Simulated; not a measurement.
# From LDA to G0W0: ZrS2 (1T monolayer), part 2 of 2

How far does one-shot GW move the LDA gap of ZrS2 (1T monolayer)?

LDA, then G0W0 on it, plane waves, PAW. Known limits of the many-body steps: finite bands, screening cutoff and k mesh; no spin-orbit coupling in G0W0; screening cutoff under 40 eV in some runs; crude mesh.

So far. Step 2 (Relaxing the structure): The program's warnings for this run: band table not solved further. Step 3 (Bands along the symmetry lines): Over mesh and path the gap is 0.978 eV, from k = Γ to k = (0.500, 0.000, 0.000). The least direct gap found is 1.556 eV, at k = Γ. The program's warnings for this run: xc potential rough in thin density.

In doubt: masses and optical values from hybrid runs of this build are listed as unsure (in some of the runs), which bears on the screening that GW takes from such a start.

## 4. G0W0 on the 6×6×1 mesh

G0W0 replaces the xc potential by a self-energy built once from the orbitals of the start. Levels are corrected in the window of bands that the input names, at points of the mesh.

This step: G0W0 on LDA, plane waves, PAW.

input.yaml

```yaml
crystal:
  lattice:
    - [3.6110148621, 0.0, 0.0]
    - [-1.8055074311, 3.127230604, 0.0]
    - [0.0, 0.0, 28.9]
  atoms:
    - { symbol: Zr, position: [0.0, 0.0, 0.5] }
    - { symbol: S, position: [0.3333333333, 0.6666666667, 0.5497185751] }
    - { symbol: S, position: [0.6666666667, 0.3333333333, 0.4502814249] }
  periodic: [true, true, false]
kpoints:
  mp_grid: { grid: [6, 6, 1] }
hamiltonian:
  xc: lda
scf:
  occupations: { method: fixed }
  convergence: { dr2_threshold: 1.0e-10 }
gw:
  n_empty_bands: 854
  ecut_chi: 110.0
  qp_bands: [v2, c2]
  qp_kpoints: band_edges
  screening: { model: contour_deformation }
```

On the command line:

```sh
$ dft run input.yaml --threads 3 --pin off --max-ram 92160MiB --backend cuda --events-out ev --progress --plain --runs-dir out --devices 1 --max-vram 13GiB
```

Numbers of over 12 decimals in the logs are rounded to 6 here.

Output:

```text
GPUs: using 1 of 1 available (devices: 1).
[...]
GPU FFT provider: cuFFT
GPU libraries: cuBLAS 13.8.2, cuFFT 12.4.0, cuSOLVER 12.3.4
Crystal: 3 atoms, lattice volume = 326.353 Å³
Basis set: ecut = 420 eV, 6301 PW (Γ)
Bands: 16, of which v1, the nominal top of the filled ones, is band 12 counted from 1 (11 counted from 0)
Symmetry: 12 space group operations
[...]
k-points: 7 of 36
[...]
GPU buffer pool allocated for 125000 grid points (all kernels)
[...]
SCF iter   1: F=—  HF=-5821.121701 eV  |F-HF|=—  |Δ(HF+E_count)|=         —  Δρ=2.90e-3  dr2=3.78e-2  ethr=1.77e-3  ⟨swp⟩=7.6  Hψ=727  notcnv=0  defer=14
[...]
SCF iter   9: F=-5821.115101 eV  HF=-5821.115101 eV  |F-HF|=2.73e-11  |Δ(HF+E_count)|=   2.24e-9  Δρ=7.26e-8  dr2=9.48e-12  ethr=1.00e-12  ⟨swp⟩=11.7  Hψ=831  notcnv=0
SCF 1 converged in 9 iterations: F = -5821.115101 eV  dr2 = 9.48e-12
[...]
NSCF: frozen V_eff on 7 k-points
the band table was solved once the SCF had ended and its energy, with any forces and stress, was formed, with the checks that follow a solve (1011 applications of the Hamiltonian). They found nothing against the state; the energy, forces and stress were not computed again (output.eigenvalues in the input reference)
[...]
G₀W₀ screening: q 1/7
[... further progress lines ...]
SCF converged after 9 iterations
Free energy (F): -5821.115101 eV
[...]
Internal energy: -5821.115101 eV  (E = F + TS)
E sigma→0 (E₀):  -5821.115101 eV
Fermi energy:    -6.502182 eV
[...]
--- Band table (eV; the first three rows and the last of 7) ---
  k-point 0: bands = [... 8 lower, -9.2770, -7.4844, -6.5022, -6.5022, -4.9459, -4.9459, -3.9813, -1.1381]
  k-point 1: bands = [... 8 lower, -9.1130, -8.0130, -7.1335, -7.0020, -4.9321, -4.1395, -3.5952, -1.9962]
  k-point 2: bands = [... 8 lower, -9.0468, -8.9851, -7.5148, -7.3627, -5.3422, -3.3540, -3.0351, -1.2395]
  k-point 6: bands = [... 8 lower, -9.7820, -8.4246, -8.4246, -8.1580, -4.1756, -3.3456, -3.3456, -1.0854]
--- G₀W₀: contour deformation, 7 samples at zero and on the imaginary axis and 2 off it, 36 q-points, 854 empty bands' worth ---
  eigenvalues of the whole cell's RPA ε∞ on this k-mesh (on a slab, of 1 + 4πα/V) = 1.1571, 3.7774, 3.7774; static W/v taken at q = 0 is 0.479690
  bands read: the sum over 866 bands ends inside a degenerate multiplet in 1 slot, whose members it reads at an even weight; the widest, k=6: bands 866 to 867 (counted from 1) at 1/2 each
  gw.qp_kpoints: band_edges: 6 of 7 stored k-points solved, in 1 pass; an edge of the gap read off the rows below is read off those points alone
    valence top: of the k-points left out ik 6 came nearest to being solved in a further pass, in band 12 (counted from 1, as in the quasiparticle table): it holds the edge there only if its correction is more favourable than any solved in that band by at least 1.656 eV; those differ by 0.059 eV
    conduction bottom: of the k-points left out ik 6 came nearest to being solved in a further pass, in band 13 (counted from 1, as in the quasiparticle table): it holds the edge there only if its correction is more favourable than any solved in that band by at least 1.348 eV; those differ by 0.144 eV
    ik  band        ε_KS         Σx   Σc(E_QP)       V_xc       Z   E_QP_lin       E_QP  E_QP is
     0    11     -6.5022   -18.1488     1.5212   -16.1531  0.7033    -6.9865    -6.9767  root
     0    12     -6.5022   -18.1488     1.5212   -16.1531  0.7033    -6.9865    -6.9767  root
     0    13     -4.9459   -10.5046    -4.9067   -16.2748  0.7076    -4.0381    -4.0823  root
     0    14     -4.9459   -10.5046    -4.9067   -16.2748  0.7076    -4.0381    -4.0823  root
     1    11     -7.1335   -17.6075     1.4118   -15.7752  0.6982    -7.5622    -7.5539  root
     1    12     -7.0020   -17.5295     1.9308   -15.0767  0.6910    -7.5379    -7.5239  root
     1    13     -4.9321   -10.3378    -4.6157   -15.7433  0.7070    -4.1071    -4.1423  root
     1    14     -4.1395   -11.0068    -5.0178   -16.8204  0.6910    -3.3018    -3.3436  root
     2    11     -7.5148   -17.9813     1.8479   -15.6451  0.6918    -8.0147    -8.0030  root
     2    12     -7.3627   -17.7382     2.0596   -15.1663  0.6830    -7.8898    -7.8750  root
     2    13     -5.3422   -10.0540    -4.2751   -15.0668  0.7106    -4.5758    -4.6045  root
     2    14     -3.3540   -10.9335    -5.7817   -17.5801  0.6744    -2.4441    -2.4890  root
     3    11     -7.7416   -17.6783     2.2505   -14.8879  0.6760    -8.3004    -8.2815  root
     3    12     -7.4615   -18.2695     2.0421   -15.6940  0.6924    -8.0094    -7.9950  root
     3    13     -5.5238   -10.2481    -4.0980   -15.0652  0.7106    -4.7787    -4.8047  root
     3    14     -3.0743   -11.1886    -6.1884   -18.3027  0.6712    -2.0880    -2.1485  root
     4    11     -8.1530   -17.5734     1.8541   -15.3170  0.6742    -8.5639    -8.5552  root
     4    12     -7.0349   -17.9699     1.9892   -15.4618  0.6891    -7.5675    -7.5537  root
     4    13     -4.5058   -10.1671    -5.0295   -16.0018  0.6949    -3.6605    -3.7006  root
     4    14     -4.2023   -10.5766    -4.5177   -15.8042  0.6949    -3.4644    -3.4924  root
     5    11     -8.4146   -17.9519     2.2921   -15.1923  0.6658    -8.8924    -8.8820  root
     5    12     -7.6898   -17.8886     2.2179   -15.1508  0.6784    -8.2262    -8.2097  root
     5    13     -4.7113   -10.4540    -4.5056   -15.6925  0.7008    -3.9469    -3.9783  root
     5    14     -3.4618   -10.5844    -5.4274   -16.8270  0.6782    -2.6106    -2.6467  root
```

Run time: 43 s. Hardware: 1 × NVIDIA H100 80GB HBM3 (shared by 6 runs) with 3 threads of AMD EPYC 7R13 (Zen 3), shared host; peak memory 2.7 GiB.

Numbers from this step:

```
bands summed                                    : 866
plane waves in the screening matrix             : 823
q-points in the mesh                            : 36
G0W0 gap over the corrected points              : 2.172 eV
k of the valence top                            : 0, 0, 0
k of the conduction bottom                      : 0, -0.5, 0
starting gap on the mesh                        : 0.9784 eV
Z at the valence top                            : 0.7033
Z at the conduction bottom                      : 0.7106
least direct G0W0 gap over the corrected points : 2.894 eV
```

Over 6 of 7 irreducible mesh points the G0W0 gap is 2.172 eV, from k = Γ to k = (0.000, -0.500, 0.000). The LDA gap of this run on the mesh is 0.978 eV. The two states that bound the G0W0 gap lie that far apart at the start, so the correction of the gap is 2.172 − 0.978 = +1.194 eV.

Labels follow the order of the start: v1 is the top filled band, c1 the lowest empty one; levels that stay degenerate share a row, the window can cut a multiplet, doubted levels are not marked in this list, bands outside the window were not corrected, and the list may be a part of the corrected levels. The levels before and after the correction (eV, zero at the valence-band top of each column):

```
           conduction bottom  valence top
Kohn-Sham               0.98         0.00
     G0W0               2.17         0.00
```

```
                   level  occupation  energy (eV)
Kohn-Sham        Γ v2-v1           2        0.000
Kohn-Sham        Γ c1-c2           0        1.556
Kohn-Sham  (0 -0.5 0) v2           2       -1.239
Kohn-Sham  (0 -0.5 0) v1           2       -0.959
Kohn-Sham  (0 -0.5 0) c1           0        0.978
Kohn-Sham  (0 -0.5 0) c2           0        3.428
     G0W0        Γ v2-v1           2        0.000
     G0W0        Γ c1-c2           0        2.894
     G0W0  (0 -0.5 0) v2           2       -1.305
     G0W0  (0 -0.5 0) v1           2       -1.018
     G0W0  (0 -0.5 0) c1           0        2.172
     G0W0  (0 -0.5 0) c2           0        4.828
```

The parts of the quasiparticle energy for the two states that bound the G0W0 gap, in eV on the run's own scale (QP = start + Σx + Σc − Vxc, with Σc at the quasiparticle energy):

```
             edge                       k  band   start       Σx      Σc      Vxc      Z      QP
      valence top                       Γ    11  −6.502  −18.149   1.521  −16.153  0.703  −6.977
conduction bottom  (0.000, -0.500, 0.000)    13  −5.524  −10.248  −4.098  −15.065  0.711  −4.805
```

## 5. Spin-orbit coupling

This run has two-component orbitals with spin-orbit coupling.

This step: DFT, LDA with spin-orbit coupling, plane waves, PAW.

input.yaml, the sections that differ from step 4:

```yaml
kpoints:
  mp_grid: { grid: [9, 9, 1] }
  band_path:
    path:
      - [0, 0, 0]
      - [0.5, 0, 0]
      - [0.3333333333333, 0.3333333333333, 0]
      - [0, 0, 0]
    npoints: 10
scf:
  occupations: { method: fermi_dirac, width: 0.02 }
  n_extra_bands: 10
magnetization:
  noncollinear: true
  spin_orbit: true
output:
  eigenvalues: true
  forces: true
  stress: true
  write_density: true
  write_potential: true
  elf: true
  volumetric_format: npy
# crystal, hamiltonian: as in step 4
# gw: removed
```

Output:

```text
[...]
GPUs: using 1 of 1 available (devices: 1).
[...]
non-collinear run that drives no moment, with spin-orbit: no starting moment large enough to seed its density (crystal.atoms[].spin), no starting occupations that ask for one, no magnetisation constraint and no magnetic field, so the semilocal B_xc is pinned to zero
[...]
GPU FFT provider: cuFFT
GPU libraries: cuBLAS 13.8.2, cuFFT 12.4.0, cuSOLVER 12.3.4
Crystal: 3 atoms, lattice volume = 326.353 Å³
Basis set: ecut = 420 eV, 6301 PW (Γ)
Bands: 34, of which v1, the nominal top of the filled ones, is band 24 counted from 1 (23 counted from 0)
Symmetry: 12 space group operations + 12 with time reversal
[...]
k-points: 12 of 81
Projection manifold: j_resolved (fully-relativistic pseudo-atomic orbitals)
[...]
GPU buffer pool allocated for 125000 grid points (all kernels)
[...]
SCF iter   1: F=—  HF=-5822.839616 eV  |F-HF|=—  |Δ(HF+E_count)|=         —  Δρ=2.24e-2  dr2=2.57e0  dr2_m=0.00e0 (ungated)  ethr=3.10e-3  |M|=0.00e0 ∫|m|=0.00e0 μB  |m|>n=0.0e0 m-floor=0.0e0 τ_xc=0.0e0  β_m=0.30  ⟨swp⟩=13.9  Hψ=1681  notcnv=0
[...]
SCF iter   9: F=-5821.962580 eV  HF=-5821.962580 eV  |F-HF|=5.14e-9  |Δ(HF+E_count)|=   8.43e-8  Δρ=1.39e-6  dr2=6.95e-9  dr2_m=0.00e0 (ungated)  ethr=4.17e-10  |M|=0.00e0 ∫|m|=0.00e0 μB  |m|>n=0.0e0 m-floor=0.0e0 τ_xc=0.0e0  ⟨swp⟩=27.5  Hψ=2483  notcnv=0
SCF 1 converged in 9 iterations: F = -5821.962580 eV  dr2 = 6.95e-9
[...]
SCF converged after 9 iterations
Magnetization: |M| = 0.0000 μB,  M = (+0.0000, +0.0000, +0.0000) μB
Absolute magnetization: 0.0000 μB (∫|m|)
  site 0: m = (+0.0000, +0.0000, +0.0000) μB, |m| = 0.0000 μB  (R = 1.04 Å)
  site 1: m = (+0.0000, +0.0000, +0.0000) μB, |m| = 0.0000 μB  (R = 1.04 Å)
  site 2: m = (+0.0000, +0.0000, +0.0000) μB, |m| = 0.0000 μB  (R = 1.04 Å)
Free energy (F): -5821.962580 eV
[...]
Internal energy: -5821.962580 eV  (E = F + TS)
E sigma→0 (E₀):  -5821.962580 eV
Fermi energy:    -5.996960 eV
[...]
--- Forces (eV/Å), atoms counted from 1 ---
  atom   1  Zr     0.00000000    -0.00000000     0.00000000
  atom   2  S      0.00000000    -0.00000000     0.01495437
  atom   3  S     -0.00000000     0.00000000    -0.01495437
  max |Σ_I F_I| component: 4.63e-18 eV/Å
--- 2D stress c σ (N/m, compression-positive) ---
       -0.092479       0.000000       0.000000
       -0.000000      -0.092479      -0.000000
        0.000000       0.000000       0.000000
  P = ½ c Tr σ = -0.0925 N/m
--- Band table (eV; the first three rows and the last of 12) ---
  k-point 0: bands = [... 20 lower, -6.5498, -6.5498, -6.4623, -6.4623, -4.9428, -4.9428, -4.9379, -4.9379, ... 6 higher]
  k-point 1: bands = [... 20 lower, -7.1727, -7.1727, -6.8661, -6.8661, -4.8551, -4.8551, -4.4919, -4.4919, ... 6 higher]
  k-point 2: bands = [... 20 lower, -7.3519, -7.3519, -6.9670, -6.9670, -5.0645, -5.0645, -3.8116, -3.8116, ... 6 higher]
  k-point 11: bands = [... 20 lower, -8.4246, -8.4246, -8.1608, -8.1608, -4.1698, -4.1698, -3.3733, -3.3733, ... 6 higher]
```

Elapsed: 13 s, on 1 × NVIDIA H100 80GB HBM3 (shared by 6 runs) with 3 threads; peak memory 1.3 GiB; 9.1 s of CPU time.

This step gave:

* filled bands: 24
* gap: 0.9426 eV
* valence top at: Γ
* conduction bottom at: M
* least direct gap: 1.519 eV
* cell height: 28.90 Å
* thickness between outer atoms: 2.874 Å
* ionisation potential (top face): 6.462 eV
* electron affinity (top face): 5.520 eV

Over mesh and path the gap is 0.943 eV, from k = Γ to k = (0.500, 0.000, 0.000). The least direct gap found is 1.519 eV, at k = Γ. On the 9×9×1 mesh alone the same run gives 0.966 eV, so that mesh misses an edge of LDA+SOC: 0.966 − 0.943 = +0.023 eV. LDA+SOC against LDA: 0.943 − 0.978 = −0.035 eV. The runs also differ in mesh (6×6×1 and 9×9×1), so how much of this comes from spin-orbit coupling alone is not known. The program's warnings for this run: xc potential rough in thin density.

## 6. Side by side

Each gap is the least one over the points named; times are wall times on shared hosts, not benchmarks. A G0W0 time includes the run's own self-consistent start. Rows marked * are further runs, not shown as steps, whose inputs differ from the G0W0 step on the same start in the columns given; solver thresholds can differ too. Symmetry makes (0.500, 0.000, 0.000) and (0.000, -0.500, 0.000) one point.

```
    level     mesh       files, cutoff  bands summed, screening                            points  gap (eV)  valence top       conduction bottom  least direct gap (eV)     time
      LDA    6×6×1  soft_2 PAW, 420 eV                        -                     mesh and path     0.978            Γ   (0.500, 0.000, 0.000)                  1.556     11 s
  LDA+SOC    9×9×1  soft_2 PAW, 420 eV                        -                     mesh and path     0.943            Γ   (0.500, 0.000, 0.000)                  1.519     13 s
G0W0@LDA*    6×6×1  soft_2 PAW, 420 eV               152, 33 eV    6 of 7 irreducible mesh points     2.025            Γ  (0.000, -0.500, 0.000)                  2.774     11 s
G0W0@LDA*    6×6×1  soft_2 PAW, 420 eV               409, 66 eV    6 of 7 irreducible mesh points     2.079            Γ  (0.000, -0.500, 0.000)                  2.808     21 s
 G0W0@LDA    6×6×1  soft_2 PAW, 420 eV              866, 110 eV    6 of 7 irreducible mesh points     2.172            Γ  (0.000, -0.500, 0.000)                  2.894     43 s
G0W0@LDA*    6×6×1  soft_2 PAW, 420 eV             1582, 165 eV    6 of 7 irreducible mesh points     2.226            Γ  (0.000, -0.500, 0.000)                  2.949  1.8 min
G0W0@LDA*  12×12×1  soft_2 PAW, 420 eV               409, 66 eV  14 of 19 irreducible mesh points     2.182            Γ  (0.000, -0.500, 0.000)                  2.906     69 s
G0W0@LDA*    3×3×1  soft_2 PAW, 420 eV               409, 66 eV    2 of 3 irreducible mesh points     1.848            Γ   (0.000, 0.333, 0.000)                  2.401     13 s
```

## 7. Summary of results

```
LDA gap over mesh and path                       : 0.978 eV, from k = Γ to k = (0.500, 0.000, 0.000)
G0W0@LDA gap over 6 of 7 irreducible mesh points : 2.172 eV, from k = Γ to k = (0.000, -0.500, 0.000)
LDA+SOC gap over mesh and path                   : 0.943 eV
GW settings                                      : 6×6×1 mesh, 854 empty bands, screening to 110 eV
known limits                                     : finite bands, screening cutoff and k mesh; no spin-orbit coupling in G0W0; screening cutoff under 40 eV in some runs; crude mesh
```

What this shows: Over 6 of 7 irreducible mesh points the G0W0 gap is 2.172 eV, from k = Γ to k = (0.000, -0.500, 0.000). The LDA gap of this run on the mesh is 0.978 eV. The two states that bound the G0W0 gap lie that far apart at the start, so the correction of the gap is 2.172 − 0.978 = +1.194 eV. The valence state moves by −6.977 − (−6.502) = −0.475 eV and the conduction state by −4.805 − (−5.524) = +0.719 eV, on the run's own scale; with 152 bands the edge states move by +0.083 and +1.130 eV, so the split between the edges depends on the bands and cutoff. Both edges that LDA shows over mesh and path lie at k points where levels were corrected. Levels at other points were not corrected, so a lower G0W0 gap elsewhere in the zone is not ruled out. From 152 bands and 33 eV to 1582 bands and 165 eV the gap moves by 2.226 − 2.025 = +0.201 eV (rung by rung 2.025, 2.079, 2.172, 2.226 eV); bands and screening cutoff rise together, so their parts are not told apart. A line in one over the bands through the two highest rungs gives 2.226 + (2.226 − 2.172) × 866 / (1582 − 866) = 2.291 eV, and through the pair below 2.172 + (2.172 − 2.079) × 409 / (866 − 409) = 2.255 eV. The two differ by 0.036 eV, not under the 0.030 eV asked, so the law does not hold well over these rungs and the limit is not known. With the 12×12×1 mesh in place of the 6×6×1 mesh and all else as in the G0W0@LDA row with 409 bands, the gap differs by 2.182 − 2.079 = +0.103 eV, and that of the start by 0.987 − 0.978 = +0.009 eV. With the 3×3×1 mesh in place of the 6×6×1 mesh and all else as in the G0W0@LDA row with 409 bands, the gap differs by 1.848 − 2.079 = −0.231 eV, and that of the start by 1.088 − 0.978 = +0.110 eV; an edge lies at another k point, so this need not be the shift of one pair of states. G0W0 on other starts in this series, not shown as steps and not all at these settings: 2.662 eV on HSE06 (6×6×1, soft_2 PAW, 409 bands, 66 eV). LDA+SOC against LDA: 0.943 − 0.978 = −0.035 eV. The runs also differ in mesh (6×6×1 and 9×9×1), so how much of this comes from spin-orbit coupling alone is not known. What spin-orbit coupling does to the G0W0 levels was not computed, so no sum with the G0W0 gap is formed. For the further run with 409 bands on the 12×12×1 mesh, the program warns: eigensolver not converged. For the further run with 409 bands on the 3×3×1 mesh, the program warns: eigensolver not converged. The G0W0 runs are scalar-relativistic. G0W0 is shown with one set of atomic data (soft_2 PAW), so the error from the files is not known here. A screening cutoff under 40 eV is crude: G0W0@LDA with 152 bands at 33 eV. The 3×3×1 mesh is crude for this cell: the images of its supercell lie only 11 Å apart.

[Paths, hosts, dates, memory and timing lines, banners, echoed tables and standing remarks are left out of the program output.]

[Logs are printed without paths, hosts, clocks, repeated set-up lines and the standing remarks that a program may print on its own settings, such as how far it seeks lower states.]

[Runs of the session that timed out or met a known fault of the program may be left out.]

[Cells called generated may have been cut or substituted from an entry of the Crystallography Open Database or the Materials Project.]

[Hosts, paths, dates, database ids (printed as entryN), source tags and the programs' standing remarks are cut or masked in the printed files.]
